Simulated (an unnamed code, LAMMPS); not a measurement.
# An extra electron or hole in amorphous La2O3 (95 atoms), part 2 of 4

Aim: add and remove one electron in amorphous La2O3 (95 atoms), with atoms held and relaxed, and read trapping energy and localisation.

unnamed code; Kohn-Sham DFT, r2SCAN, PAW (set soft_2), plane waves.

The cell: 38 La and 57 O. The quench rate of 20 K/ps is many orders above laboratory rates. The starting topology of bonds comes from the classical model. The Brillouin zone is sampled at Γ only, in a cell whose shortest periodic width is 12 Å. Spin–orbit coupling is left out.

So far. Step 2 (Single point at the start): The r.m.s. force at the start is 0.27 eV/Å. Step 3 (Relaxation): The relaxation converged after 21 steps, 3.02 eV below its start, with a largest force component of 0.035 eV/Å.

### Step 4. Single point at the relaxed geometry

The electronic structure is read at the final geometry, in a run of its own.

input.yaml

```yaml
crystal:
  lattice:
    - [11.95069, 0.0, 0.0]
    - [0.0, 11.95069, 0.0]
    - [0.0, 0.0, 11.95069]
  atoms:
    - { symbol: La, position: [0.12431, 0.42281, 0.10131] }
    - { symbol: La, position: [0.96553, 0.94825, 0.12174] }
    - { symbol: La, position: [0.16376, 0.35643, 0.72893] }
    - { symbol: La, position: [0.44428, 0.36779, 0.93854] }
    - { symbol: La, position: [0.47887, 0.89272, 0.28553] }
    - { symbol: La, position: [0.15304, 0.30958, 0.43435] }
    [... 83 atom lines left out ...]
    - { symbol: O, position: [0.90913, 0.7954, 0.24789] }
    - { symbol: O, position: [0.60045, 0.73749, 0.00183] }
    - { symbol: O, position: [0.2723, 0.23461, 0.58993] }
    - { symbol: O, position: [0.6431, 0.38744, 0.88039] }
    - { symbol: O, position: [0.54165, 0.57998, 0.6492] }
    - { symbol: O, position: [0.13442, 0.53917, 0.78084] }
kpoints:
  mp_grid: { grid: [1, 1, 1] }
hamiltonian:
  xc: r2scan
scf:
  occupations: { method: fermi_dirac, width: 0.025 }
output:
  forces: true
  stress: true
  populations: true
  dos:
    method: { smearing: { sigma: 0.1 } }
    de: 0.1
    projected: { site_lists: { La: [La], O: [O] } }
  eigenvalues: true
  write_density: true
  write_potential: true
  volumetric_format: npy
  elf: true
```

Command:

```bash
$ dft run input.yaml --threads 8 --pin off --max-ram 15872MiB --backend cpu --events-out ev --progress --plain --runs-dir out
```

Numbers of over 12 decimals in the logs are rounded to 6 here.

The log of the run:

```text
La: projections on atomic orbitals take those of the free atom [Kr 4d10] 4f0 5s2 5p6 5d1 6s2, of charge +0.00 (hamiltonian.pseudopotentials.projection_atoms); the dataset's partial waves leave at most 1.9e-5 of an orbital's norm unspanned inside its sphere
[...]
Crystal: 95 atoms, lattice volume = 1706.785 Å³
Basis set: ecut = 500 eV, 43387 PW (Γ), exchange–correlation on 360×360×360 points (64 copies of the dense FFT grid, shifted against one another)
Bands: 475, of which v1, the nominal top of the filled ones, is band 380 counted from 1 (379 counted from 0)
Symmetry: 1 space group operations
[...]
k-points: 1
[...]
SCF iter   1: F=—  HF=-270652.347452 eV  |F-HF|=—  |Δ(HF+E_count)|=         —  Δρ=1.41e-2  dr2=4.83e0  dr2_τ=3.63e0  ethr=1.77e-3  ⟨swp⟩=6.0  Hψ=2084  notcnv=0  defer=60
[...]
SCF iter  11: F=-270654.436226 eV  HF=-270654.436226 eV  |F-HF|=2.80e-8  |Δ(HF+E_count)|=   1.92e-8  Δρ=1.71e-6  dr2=4.86e-8  dr2_τ=7.24e-9  ethr=1.32e-11  ⟨swp⟩=23.0  Hψ=4261  notcnv=0
SCF 1 converged in 11 iterations: F = -270654.436226 eV  dr2 = 4.86e-8
[...]
SCF converged after 11 iterations
Free energy (F): -270654.436226 eV
[...]
Internal energy: -270654.436226 eV  (E = F + TS)
E sigma→0 (E₀):  -270654.436226 eV
Fermi energy:    10.208845 eV
[...]
--- Forces (eV/Å), atoms counted from 1 ---
  atom   1  La    -0.00465633    -0.00284996     0.00987609
  atom   2  La    -0.00906960    -0.00370323     0.00277075
  atom   3  La    -0.01374063     0.00070740    -0.01322442
  atom   4  La     0.00370699    -0.00619687     0.01045805
  atom   5  La    -0.01052841    -0.00058341    -0.01194170
  atom   6  La    -0.01271455    -0.00473198    -0.00138863
  atom   7  La     0.00583024    -0.01435361    -0.00372519
  atom   8  La     0.00018739    -0.00742405    -0.01108777
  atom   9  La    -0.01516281    -0.00473056    -0.00287362
  atom  10  La    -0.00537308     0.00185735    -0.00238503
  atom  11  La     0.00337273    -0.00447796    -0.00654252
  atom  12  La    -0.00272728     0.00462049    -0.01872038
  atom  13  La     0.00469646    -0.00285671     0.02018931
  atom  14  La     0.00615440     0.00221394     0.00543895
[...]
atom  94  O     -0.01664516     0.00985404     0.02362912
  atom  95  O     -0.01052338     0.00220473     0.00278362
  max |Σ_I F_I| component: 5.25e-5 eV/Å
--- Stress (GPa, compression-positive) ---
       -1.649432      -0.733351       0.826344
       -0.733351      -1.816945       0.020487
        0.826344       0.020487      -3.101303
  P = ⅓ Tr σ = -2.1892 GPa (-21.892 kbar)
--- Band table (eV) ---
[...]
--- Löwdin populations: 95 sites ---
  site symbol       q [e]
     0     La      9.9861
     1     La     10.1079
     2     La     10.0462
[...]
94      O      6.6102
  spilling = 0.002623 (of n_electrons = 760.000000)
```

It took 66 s on 8 threads of Arm Neoverse V1, shared host; peak memory 5.4 GiB; 8.3 min of CPU time.

Read from the output:

- free energy: -270654.4362 eV
- free energy per atom: -2848.9941 eV/atom
- SCF cycles: 11
- pressure: -2.189 GPa
- r.m.s. force component: 0.00813 eV/Å
- longest force: 0.03954 eV/Å
- Fermi energy: 10.21 eV
- gap (highest filled to lowest empty level): 3.72 eV
- spilling of the projection: 0.002623

Löwdin charges by element and coordination (they lack the spilled electrons, 0.021 e an atom on average):

| element | coordination | atoms | mean charge (e) | spread | least | most |
| --- | --- | --- | --- | --- | --- | --- |
| La | all | 38 | 1.01 | 0.0704 | 0.890 | 1.14 |
| La | 5 | 5 | 0.995 | 0.0578 | 0.923 | 1.09 |
| La | 6 | 26 | 0.996 | 0.0694 | 0.890 | 1.14 |
| La | 7 | 7 | 1.05 | 0.0648 | 0.944 | 1.13 |
| O | all | 57 | -0.636 | 0.0362 | -0.703 | -0.559 |
| O | 3 | 5 | -0.611 | 0.0379 | -0.668 | -0.562 |
| O | 4 | 45 | -0.633 | 0.0341 | -0.701 | -0.559 |
| O | 5 | 7 | -0.671 | 0.0206 | -0.703 | -0.633 |

Density of states as counts of states in windows of 1 eV (from the Fermi level), total and the larger projections:

| from (eV) | to (eV) | total | O p | La d | La f | La p |
| --- | --- | --- | --- | --- | --- | --- |
| -18 | -17 | 0.0 | 0.0 | 0.0 | 0.0 | 0.0 |
| -17 | -16 | 65.9 | 3.3 | 0.9 | 0.1 | 60.6 |
| -16 | -15 | 98.0 | 3.4 | 1.3 | 0.1 | 85.7 |
| -15 | -14 | 61.6 | 1.0 | 1.0 | 0.2 | 44.8 |
| -14 | -13 | 2.4 | 0.0 | 0.0 | 0.0 | 1.7 |
| -13 | -5 | 0.0 | 0.0 | 0.0 | 0.0 | 0.0 |
| -5 | -4 | 65.2 | 45.9 | 14.9 | 0.9 | 0.9 |
| -4 | -3 | 133.4 | 102.4 | 20.9 | 3.1 | 3.1 |
| -3 | -2 | 137.1 | 116.2 | 8.3 | 5.4 | 4.7 |
| -2 | -1 | 6.3 | 5.6 | 0.2 | 0.3 | 0.2 |
| -1 | 1 | 0.0 | 0.0 | 0.0 | 0.0 | 0.0 |
| 1 | 2 | 1.9 | 0.1 | 0.8 | 0.3 | 0.0 |
| 2 | 3 | 56.7 | 3.3 | 27.9 | 21.3 | 0.3 |

Between -26 and -18 eV lie 114 more states.

The stored curve holds about 684 of the 760 electrons; the rest, give or take the few that broadening carries across the Fermi level, lie in deeper levels below its range.

The levels nearest the highest filled one (over half full), pooled over k-points and spins:

| level less the highest filled one (eV) | occupation |
| --- | --- |
| -0.261 | 2 |
| -0.229 | 2 |
| -0.207 | 2 |
| -0.159 | 2 |
| -0.0931 | 2 |
| 0 | 2 |
| 3.72 | 0 |
| 3.96 | 0 |
| 4.02 | 0 |
| 4.16 | 0 |
| 4.18 | 0 |
| 4.21 | 0 |

ELF in the ac plane at fractional y = 0.613, with atoms of La and O within 0.2 Å of it. It is the smooth field of the valence electrons, not physical close to the nuclei.

Ten even steps from '0' (0.01) to '9' (0.87), each cell a mean:
```
7520001110002688852000015988961589
8971001210001689983024422799834885
4971000003664258862489886245316830
8841331038988732422883169500004886
6314774169414971002894379513542367
0015774159747971011379997137997310
0001232015788730376522321168998620
1456630022221003799984100157886410
6986883378863004898996200012221001
8940385489986102688752000000001211
5975884378874000122344420001468862
1489851133210000016889972003797786
2011110025675200049966984004797797
0013441279889720027988983002578753
5214652497118931222578741000112456
9721441398559823675211100000027977
6950110046776314787410001343139810
9940000012221002333200003677417966
6311000367864013443100013688722688
3566300268984169999720001355530011
9889610136762387228960000111100026
9769720012320497338950000110000038
7898610000000158887410000123320014
2344200000000122321001014788861011
```
Columns run along a (12.0 Å), rows up along c (12.0 Å). Atoms in or near the plane, at fractional coordinates: La at (0.33, 0.79), La at (0.49, 0.12), La at (0.98, 0.89), La at (0.97, 0.30), La at (0.31, 0.38), La at (0.65, 0.83), La at (0.10, 0.59), O at (0.05, 0.10), O at (0.91, 0.49).

Valence density in the ac plane at fractional y = 0.613, with atoms of La and O within 0.2 Å of it. It is the smooth field of the valence electrons, not physical close to the nuclei.

Ten steps, logarithmic in the rise over the least value, from '0' (0.0 e/Å³) to '9' (5.8 e/Å³), each cell a mean:
```
5421000000001356642111124699753456
7642000111112467753234434577644677
7752111113444456543466765443335776
7642222235676643323577776421124677
5333443356777752112577776422333455
1223443346777642112456665335665322
1123332234666431244443322235776321
2355542223332112468753100124564311
4677764456642112478863100012232112
5776765467753101356642100001122222
4677764456542000123444320001246653
3456542223321000024666642002479975
2122221134554210136777753102479985
2112222356776521135677652001246653
4322333467777632334555431000123455
6532222367777533444322100000025677
7642111135665323454310000122236776
7631000123332112333210001344335677
5421001235543223443210012455433455
4444211246653356766420012344321123
6897422234543467777631012333210013
7998532222222367777631012232100014
5776321100000246665421012333310013
3332100000000134443211113577532122
```
Columns run along a (12.0 Å), rows up along c (12.0 Å). Atoms in or near the plane, at fractional coordinates: La at (0.33, 0.79), La at (0.49, 0.12), La at (0.98, 0.89), La at (0.97, 0.30), La at (0.31, 0.38), La at (0.65, 0.83), La at (0.10, 0.59), O at (0.05, 0.10), O at (0.91, 0.49).

Filled and empty levels are parted by 3.72 eV (at Γ alone); a semilocal functional tends to put such gaps too low. In a disordered cell it changes from sample to sample, and tail or defect levels can set it. Mean Löwdin charges: La +1.01, O -0.64 e. The largest share in the top eV of filled states is O p (86 % of the projected weight), and in the lowest eV of empty states La d (53 % of the projected weight).

### Step 5. An extra electron, atoms held

The electron count changes by one with the atoms held: a vertical process, on a uniform background, with spin and a narrow Fermi–Dirac smearing. Its energy against the neutral cell hangs on the program's zero of potential.

input.yaml

```yaml
crystal:
  lattice:
    - [11.95069, 0.0, 0.0]
    - [0.0, 11.95069, 0.0]
    - [0.0, 0.0, 11.95069]
  atoms:
    [... the 95 atom lines of step 4 ...]
total_charge: -1
kpoints:
  mp_grid: { grid: [1, 1, 1] }
hamiltonian:
  xc: r2scan
scf:
  occupations: { method: fermi_dirac, width: 0.01 }
  lower_state_search: "off"
output:
  forces: true
  stress: true
  populations: intrinsic
  dos:
    method: { smearing: { sigma: 0.08 } }
    de: 0.1
    projected: { site_lists: { La: [La], O: [O] } }
  eigenvalues: true
  write_density: true
  write_potential: true
  volumetric_format: npy
magnetization:
  spin_polarized: true
  initial_magnetization: 1
```

The log of the run:

```text
[...]
Crystal: 95 atoms, lattice volume = 1706.785 Å³
Basis set: ecut = 500 eV, 43387 PW (Γ), exchange–correlation on 360×360×360 points (64 copies of the dense FFT grid, shifted against one another)
Bands: 476, of which v1, the nominal top of the filled ones, is band 381 counted from 1 (380 counted from 0)
Symmetry: 1 space group operations
[...]
k-points: 1
[...]
Starting moments: Σ|m| = 1 μB on 95 of 95 sites
[...]
SCF iter   1: F=-270626.788478 eV  HF=-270640.261566 eV  |F-HF|=1.35e1  |Δ(HF+E_count)|=         —  Δρ=2.45e-2 (↑2.45e-2 ↓2.41e-2)  dr2=4.48e1  dr2_τ=5.12e-1  dr2_m=3.35e-2  M=1.000 μB ∫|m|=1.066 μB  β_m=1.00  ethr=3.10e-3  ⟨swp⟩=6.0  Hψ=4059  notcnv=0  defer=66
[...]
spin=Collinear: Resta preconditioning applied to the charge; magnetization (m = ρ↑ − ρ↓) channel mixes plain (no charge-response kernel on spin).
SCF iter   2: F=-270638.478029 eV  HF=-270638.940471 eV  |F-HF|=4.62e-1  |Δ(HF+E_count)|=         —  Δρ=1.54e-2 (↑1.54e-2 ↓1.54e-2)  dr2=2.07e1  dr2_τ=1.67e-1  dr2_m=1.93e-2  M=0.803 μB ∫|m|=0.901 μB  β_m=0.30  ethr=3.10e-3  ⟨swp⟩=5.0  Hψ=1503  notcnv=0  defer=171
[...]
SCF iter   8: F=-270642.379762 eV  HF=-270642.377089 eV  |F-HF|=2.67e-3  |Δ(HF+E_count)|=   7.35e-3  Δρ=2.80e-4 (↑2.62e-4 ↓2.80e-4)  dr2=1.86e-3  dr2_τ=3.18e-5  dr2_m=8.22e-4  M=0.971 μB ∫|m|=1.043 μB  β_m=1.20  ethr=1.31e-6  ⟨swp⟩=5.0  Hψ=1313  notcnv=0  defer=165
[...]
spin-set hold released at iteration 8 (site moments contracting): the magnetisation degrees of freedom join the quasi-Newton model from the next iteration; the mixer history was flushed
SCF iter   9: F=-270642.379468 eV  HF=-270642.381365 eV  |F-HF|=1.90e-3  |Δ(HF+E_count)|=   4.28e-3  Δρ=1.94e-4 (↑1.94e-4 ↓1.14e-4)  dr2=4.49e-3  dr2_τ=1.39e-5  dr2_m=9.92e-5  M=0.988 μB ∫|m|=1.077 μB  β_m=1.20  ethr=2.45e-7  ⟨swp⟩=4.5  Hψ=1632  notcnv=0  defer=165  κ⁻¹=1.0e0(r=1)
SCF iter  10: F=-270642.379338 eV  HF=-270642.381532 eV  |F-HF|=2.19e-3  |Δ(HF+E_count)|=   1.67e-4  Δρ=1.87e-4 (↑1.87e-4 ↓1.11e-4)  dr2=4.70e-3  dr2_τ=1.17e-5  dr2_m=7.74e-5  M=0.989 μB ∫|m|=1.078 μB  β_m=1.20  ethr=2.45e-7  ⟨swp⟩=1.5  Hψ=796  notcnv=0  defer=165  κ⁻¹=1.8e-3(r=2)
[...]
SCF iter  19: F=-270642.382078 eV  HF=-270642.382078 eV  |F-HF|=2.86e-8  |Δ(HF+E_count)|=   2.41e-8  Δρ=7.35e-7 (↑7.35e-7 ↓6.69e-7)  dr2=5.16e-8  dr2_τ=3.56e-10  dr2_m=1.16e-9  M=0.990 μB ∫|m|=1.092 μB  β_m=1.20  ethr=1.31e-11  ⟨swp⟩=32.0  Hψ=11884  notcnv=0  κ⁻¹=4.5e-6(r=8)
SCF iter  20: F=-270642.382078 eV  HF=-270642.382078 eV  |F-HF|=5.01e-9  |Δ(HF+E_count)|=   8.15e-9  Δρ=4.44e-7 (↑4.44e-7 ↓4.32e-7)  dr2=1.96e-8  dr2_τ=1.29e-10  dr2_m=1.69e-10  M=0.990 μB ∫|m|=1.092 μB  ethr=6.78e-12  ⟨swp⟩=6.0  Hψ=5395  notcnv=0
SCF 1 converged in 20 iterations: F = -270642.382078 eV  dr2 = 1.96e-8
[...]
this state was not tested for a lower state beside it, because the mixer in use, unlike msr1, does not test its closes by its own steps (another_mixer; see scf.mixing.algorithm and scf.lower_state_search)
SCF converged after 20 iterations
Magnetization: 0.9899 μB (380.9949 up, 380.0051 down)
Absolute magnetization: 1.0992 μB (∫|ρ↑−ρ↓|, with the PAW one-centre terms)
[...]
Per-site moments (μB) at R_I (Å): [(0.013413, 0.944154), (0.012976, 0.956909), (0.0038235, 0.947590), (0.00293091, 0.946780), (0.00226846, 0.987961), [...]
Free energy (F): -270642.382078 eV
[...]
Internal energy: -270642.381441 eV  (E = F + TS)
E sigma→0 (E₀):  -270642.381760 eV
Entropy (-TS):   -0.000637 eV (-0.007 meV/atom)
Fermi energy:    12.086625 eV
[...]
Σ components = -270642.382078   (vs F -270642.382078, Δ=0.00e0)
--- Forces (eV/Å), atoms counted from 1 ---
  atom   1  La     0.08297268    -0.04867106     0.02854429
  atom   2  La     0.22641653     0.13326360     0.12079111
  atom   3  La    -0.03560689     0.01548458     0.01019211
  atom   4  La    -0.08944125    -0.01328532     0.07193767
[...]
atom  95  O     -0.03139643     0.01966667    -0.05685969
  max |Σ_I F_I| component: 9.96e-5 eV/Å
--- Stress (GPa, compression-positive) ---
       -2.074536      -0.733410       0.778287
       -0.733410      -2.157608       0.104472
        0.778287       0.104472      -3.422093
  P = ⅓ Tr σ = -2.5514 GPa (-25.514 kbar)
--- Band table (eV) ---
[...]
--- intrinsic populations: 95 sites ---
  site symbol       q [e]    m [muB]
     0     La     10.0323     0.0548
     1     La     10.1452     0.0508
     2     La     10.0762     0.0235
[...]
94      O      6.6394     0.0020
  spilling = -0.000000 (of n_electrons = 761.000000)
```

Wall time 3.8 min (8 threads); peak memory 8.2 GiB.

The program notes that the stability of the SCF solution was not settled.

An extra electron, atoms held: the energy stands 12.1 eV above that of the reference, with a moment of 0.99 μB.

The levels nearest the highest filled one (over half full), pooled over k-points and spins:

| level less the highest filled one (eV) | occupation |
| --- | --- |
| -3.83 | 1 |
| -3.73 | 1 |
| -3.73 | 1 |
| 0 | 0.995 |
| 0.106 | 0.005 |
| 0.259 | 0 |
| 0.318 | 0 |
| 0.355 | 0 |

Spin density in the ac plane at fractional y = 0.613, with atoms of La and O within 0.2 Å of it.

Ten even steps from '0' (-1.14 × 1e-3 e/Å³) to '9' (6.30 × 1e-3 e/Å³), each cell a mean:
```
1122222233222111111111111121111112
2122222222221111111111111111111124
3211111122211111111111111111111234
3211111111222211111112211111111122
1111111113565211111122221111111111
1111111112233111111111111111111111
1111111111111111111111111111101111
1111111111111111111111111111111111
1123221111111111112111111111111111
1169763210012221111111111111111111
1136753211122222221111111111111111
1112222111123333332122111111111011
1111111111124443333222112211125211
1111111122123433222144122221112211
1122221113552122111121122222211133
1123333332332111111111122222221256
3234444442112111111111111111111377
1233333322111111111111111111111233
1222222211111111111222221111111111
1112211111111111221223322111111111
1001111111112321221233333211111111
1121111122223442231133332111111111
1111122233333321231122221111111111
1111223333322211111112111121111111
```
Columns run along a (12.0 Å), rows up along c (12.0 Å). Atoms in or near the plane, at fractional coordinates: La at (0.33, 0.79), La at (0.49, 0.12), La at (0.98, 0.89), La at (0.97, 0.30), La at (0.31, 0.38), La at (0.65, 0.83), La at (0.10, 0.59), O at (0.05, 0.10), O at (0.91, 0.49).

[end of part 2 of 4]

[Logs are printed without paths, hosts, clocks, repeated set-up lines and the standing remarks that a program may print on its own settings, such as how far it seeks lower states.]

[Hosts, paths, dates, database ids (printed as entryN), source tags and the programs' standing remarks are cut or masked in the printed files.]
